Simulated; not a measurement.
# NaF (model cell, started as zinc blende): phonons and vibrational spectra, part 2 of 3

How does NaF (model cell, started as zinc blende) vibrate, and is this structure a minimum?

DFT PBEsol, scalar-relativistic, plane waves, PAW; PAW set soft_1.

So far. Step 3 (Relaxing to small forces for the phonons): The forces vanish by symmetry and the pressure is 0.000 GPa, within the tolerances set. The cell now holds 16.49 Å³/atom. The relaxed cell has a = 5.090 Å (conventional setting).

The structure was built from a prototype and need not be the compound's stable phase.

## 4. Zone-centre response

The zone centre comes first: it holds the modes that light can see, as far as symmetry allows. The response to a homogeneous field gives the Born charges and the dielectric tensor, and its change with displacement the Raman tensors.

Contents of input.yaml:

```yaml
crystal:
  lattice:
    - [0.0, 2.545237143, 2.545237143]
    - [2.545237143, 0.0, 2.545237143]
    - [2.545237143, 2.545237143, 0.0]
  atoms:
    - { symbol: Na, position: [0.0, 0.0, 0.0] }
    - { symbol: F, position: [0.25, 0.25, 0.25] }
kpoints:
  mp_grid: { grid: [8, 8, 8] }
hamiltonian:
  xc: pbesol
  pseudopotentials: { kind: paw, paw: { folder: soft_1 }, xc_functional: pbe }
scf:
  occupations: { method: fixed }
output:
  eigenvalues: true
phonons:
  method: dfpt
  dielectric: true
  rigid_motions: translations
  raman: true
```

The run is started by

```
dft run input.yaml --threads 4 --pin off --max-ram 10240MiB --backend cpu --events-out ev --progress --plain --runs-dir out
```

Numbers of over 12 decimals in the logs are rounded to 6 here.

Log:

```text
[...]
Crystal: 2 atoms, lattice volume = 32.977 Å³
Basis set: ecut = 420 eV, 645 PW (Γ), exchange–correlation on 50×50×50 points (8 copies of the dense FFT grid, shifted against one another)
Bands: 12, of which v1, the nominal top of the filled ones, is band 8 counted from 1 (7 counted from 0)
Symmetry: 24 space group operations
k-points: 95 of 512 (irreducible under 4 space group operations, time reversal used)
[...]
SCF iter   1: F=—  HF=-2281.390584 eV  |F-HF|=—  |Δ(HF+E_count)|=         —  Δρ=1.82e-1  dr2=7.82e0  ethr=3.10e-3  ⟨swp⟩=4.9  Hψ=6380  notcnv=0  defer=179
[...]
SCF iter  10: F=-2278.717094 eV  HF=-2278.717094 eV  |F-HF|=4.55e-13  |Δ(HF+E_count)|=  5.05e-11  Δρ=3.65e-8  dr2=2.05e-13  ethr=1.00e-12  ⟨swp⟩=8.4  Hψ=6905  notcnv=0
SCF 1 converged in 10 iterations: F = -2278.717094 eV  dr2 = 2.05e-13
[...]
DFPT response loops at Γ: preconditioner auto → none (the input reference at scf.mixing.eps_inf says where Resta's filter doesn't serve); β = 0.50; Broyden in place of MSR1
── the response to a field inside a basis, on 8×8×8 k-points: an SCF that follows is theirs, and a resumed run solves both again ──
Bands: 9, of which v1, the nominal top of the filled ones, is band 8 counted from 1 (7 counted from 0)
k-points: 60 of 512 (irreducible under 6 space group operations, time reversal used)
[...]
Eigensolver: Dense (60 Hₖ)
SCF iter   1: F=—  HF=-2278.717382 eV  |F-HF|=—  |Δ(HF+E_count)|=         —  Δρ=4.10e-4  dr2=8.91e-6  ethr=1.00e-1
[...]
SCF iter   5: F=-2278.717383 eV  HF=-2278.717383 eV  |F-HF|=6.14e-11  |Δ(HF+E_count)|=   6.17e-9  Δρ=7.79e-7  dr2=8.98e-11  ethr=2.83e-11
SCF 1 converged in 5 iterations: F = -2278.717383 eV  dr2 = 8.98e-11
[...]
SCF converged after 10 iterations
Free energy (F): -2278.717094 eV
[...]
Internal energy: -2278.717094 eV  (E = F + TS)
E sigma→0 (E₀):  -2278.717094 eV
Fermi energy:    -1.237912 eV
[...]
--- Band table (eV; the first three rows and the last of 95) ---
  k-point 0: bands = [... 4 lower, -19.8328, -1.2379, -1.2379, -1.2379, 4.2941, 17.8667, 17.8667, 17.8667]
  k-point 1: bands = [... 4 lower, -19.6459, -1.3968, -1.2434, -1.2434, 4.7113, 16.0205, 17.4755, 17.4755]
  k-point 2: bands = [... 4 lower, -19.4292, -1.7181, -1.2567, -1.2567, 5.7857, 13.4664, 16.6389, 16.6389]
  k-point 94: bands = [... 4 lower, -19.1045, -1.7139, -1.6916, -1.4327, 9.2542, 10.7307, 13.2079, 13.5232]
--- Phonons (Γ-DFPT): 2 representative perturbations + reference, on 95 of 512 k-points (Σ response iterations 7) ---
  k mesh reduced under 4 symmetry operations, with k and −k counted as one. Each operation leaves every solved perturbation unchanged. A smaller set is not considered because the run solves the response to a homogeneous field
  ASR residual: 5.182e-4 → 0.000e0 eV/Å²; symmetrization residual: 1.591e-6 eV/Å²
  ASR residual per site (eV/Å²): 5.18e-4 2.82e-4
  Γ frequencies (cm⁻¹): 0.00 0.00 0.00 278.53 278.53 278.53
  ε∞ (high-frequency dielectric tensor):
        1.712614    -0.000000     0.000000
       -0.000000     1.712614     0.000000
        0.000000    -0.000000     1.712614
  ε⁰ (static dielectric tensor: ions relaxed, cell fixed):
        3.462928    -0.000000     0.000000
       -0.000000     3.462928     0.000000
        0.000000     0.000000     3.462928
  ε⁰ − ε∞ (ionic part):
        1.750314    -0.000000     0.000000
       -0.000000     1.750314     0.000000
        0.000000     0.000000     1.750314
  softest optical mode at Γ: 278.53 cm⁻¹; the repairs (sum rule, projections) moved no ω² at Γ by more than (2.50 cm⁻¹)²
  Born effective charges Z* (e; rows j = field, columns β = displacement):
    site 0:
         0.97295   -0.00000    0.00000
        -0.00000    0.97295   -0.00000
         0.00000   -0.00000    0.97295
    site 1:
        -0.97295    0.00000   -0.00000
         0.00000   -0.97295    0.00000
        -0.00000    0.00000   -0.97295
  Z* charge neutrality: 4.357e-5 e pre-enforcement
  k-mesh period / interband length: 28.8 Å / 0.82 Å = 34.98 at k = (0.0000, 0.0000, 0.0000), direct gap 5.532 eV — 14 or more, which is no proof of convergence
  Raman tensors (in the event stream and the table raman_tensors.tsv): an entry may err by 1.4e-3 Å², one of the second-order susceptibility by 5.2e-3 pm/V (basis, points and sum rule); their sum over the sites missed zero by 5.995e-5 Å² ahead of its enforcement
  optical modes at Γ without the LO–TO term, one row a degenerate level:
      ω (cm⁻¹)  modes    IR ((D/Å)²/amu)  static Raman (Å⁴/amu)  depolarisation
        278.53      3             6.2985                 0.2271           0.750
  optical modes at Γ + LO–TO along q̂ = [1.0000, 0.0000, 0.0000]:
      ω (cm⁻¹)  modes    IR ((D/Å)²/amu)  static Raman (Å⁴/amu)  depolarisation
        278.53      2             4.1990                 0.1514           0.750
        396.06      1             2.0995                 0.0106           0.750
  optical modes at Γ + LO–TO along q̂ = [0.0000, 1.0000, 0.0000]:
      ω (cm⁻¹)  modes    IR ((D/Å)²/amu)  static Raman (Å⁴/amu)  depolarisation
        278.53      2             4.1990                 0.1514           0.750
        396.06      1             2.0995                 0.0106           0.750
  optical modes at Γ + LO–TO along q̂ = [0.0000, 0.0000, 1.0000]:
      ω (cm⁻¹)  modes    IR ((D/Å)²/amu)  static Raman (Å⁴/amu)  depolarisation
        278.53      2             4.1990                 0.1514           0.750
        396.06      1             2.0995                 0.0106           0.750
```

Run time: 26 s. Hardware: 4 threads of Intel Xeon Platinum 8488C (Sapphire Rapids), shared host; peak memory 0.7 GiB; 94 s of CPU time.

Numbers from this step:

* sum-rule residual before enforcement: 5.18e-4 eV/Å²
* miss of the charge sum rule: 4.36e-5 e
* point group: -43m
* highest optical mode at the zone centre (no LO-TO term): 278.5 cm⁻¹
* lowest optical zone-centre mode: 278.5 cm⁻¹
* mean high-frequency dielectric constant: 1.713
* largest Born charge (third of the trace): 0.9729 e
* mean static dielectric constant: 3.463
* top of the zone-centre spectrum with the field: 396.1 cm⁻¹

Without the LO-TO term. Patterns of degenerate modes are one choice out of their space. The modes at Γ (shares of kinetic energy by element, %):

| mode | frequency (cm⁻¹) | symmetry | Na % | F % |
| --- | --- | --- | --- | --- |
| 1 | 0.0 | acoustic | 55 | 45 |
| 2 | 0.0 | acoustic | 55 | 45 |
| 3 | 0.0 | acoustic | 55 | 45 |
| 4 | 278.5 | T2 | 45 | 55 |
| 5 | 278.5 | T2 | 45 | 55 |
| 6 | 278.5 | T2 | 45 | 55 |

Displacements in mode 6 (278.5 cm⁻¹), the largest set to 1:
```
Na1  0.00  0.57 -0.83
F2   0.00 -0.69  1.00
```

Optical modes at the zone centre, without and with the macroscopic field of the longitudinal modes; each column is sorted by frequency, so a row need not hold one and the same mode. Modes with and without the field, by row:

| rank among optical modes | no field (cm⁻¹) | q along (1, 0, 0) (cm⁻¹) |
| --- | --- | --- |
| 1 | 278.5 | 278.5 |
| 2 | 278.5 | 278.5 |
| 3 | 278.5 | 396.1 |

Born charge (rows field, columns displacement) (e), principal values of the symmetric part by kind of site:

| atom | atoms with these values | low | middle | high | mean |
| --- | --- | --- | --- | --- | --- |
| Na1 | 1 | 0.9729 | 0.9729 | 0.9729 | 0.9729 |
| F2 | 1 | -0.9729 | -0.9729 | -0.9729 | -0.9729 |

In full for Na1:

```
0.9729 0.0000 0.0000
0.0000 0.9729 0.0000
0.0000 0.0000 0.9729
```

High-frequency dielectric tensor:

```
1.71 0.00 0.00
0.00 1.71 0.00
0.00 0.00 1.71
```

Static dielectric tensor (ions relaxed, fixed cell):

```
3.46 0.00 0.00
0.00 3.46 0.00
0.00 0.00 3.46
```

Transverse modes. Infrared lines, with heights relative to the strongest:

| position (cm⁻¹) | label | relative intensity |
| --- | --- | --- |
| 278 | T2 | 100 |

Activity x (w_L - w)^4 (n + 1)/w, 532 nm, 300 K; modes without the macroscopic field alone. Raman lines, with heights relative to the strongest:

| position (cm⁻¹) | label | relative intensity |
| --- | --- | --- |
| 278 | T2 | 100 |

Static second-order susceptibility (pm/V), twice the coefficient d of second-harmonic generation. Second order susceptibility, by row:

| field along | xx | yy | zz | yz | xz | xy |
| --- | --- | --- | --- | --- | --- | --- |
| x | 0 | 0 | 0 | -0.74 | 0 | 0 |
| y | 0 | 0 | 0 | 0 | -0.74 | 0 |
| z | 0 | 0 | 0 | 0 | 0 | -0.74 |

Before it was imposed, the acoustic sum rule was missed by 5.2e-4 eV/Å² and the charge sum rule by 4.4e-5 e. Small misses are needed for a sound result but don't prove that mesh and cutoff are converged. The lowest optical mode is real, 279 cm⁻¹.

(Continued in part 3 of 3.)

[Logs are printed without paths, hosts, clocks, repeated set-up lines and the standing remarks that a program may print on its own settings, such as how far it seeks lower states.]

[Hosts, paths, dates, database ids (printed as entryN), source tags and the programs' standing remarks are cut or masked in the printed files.]
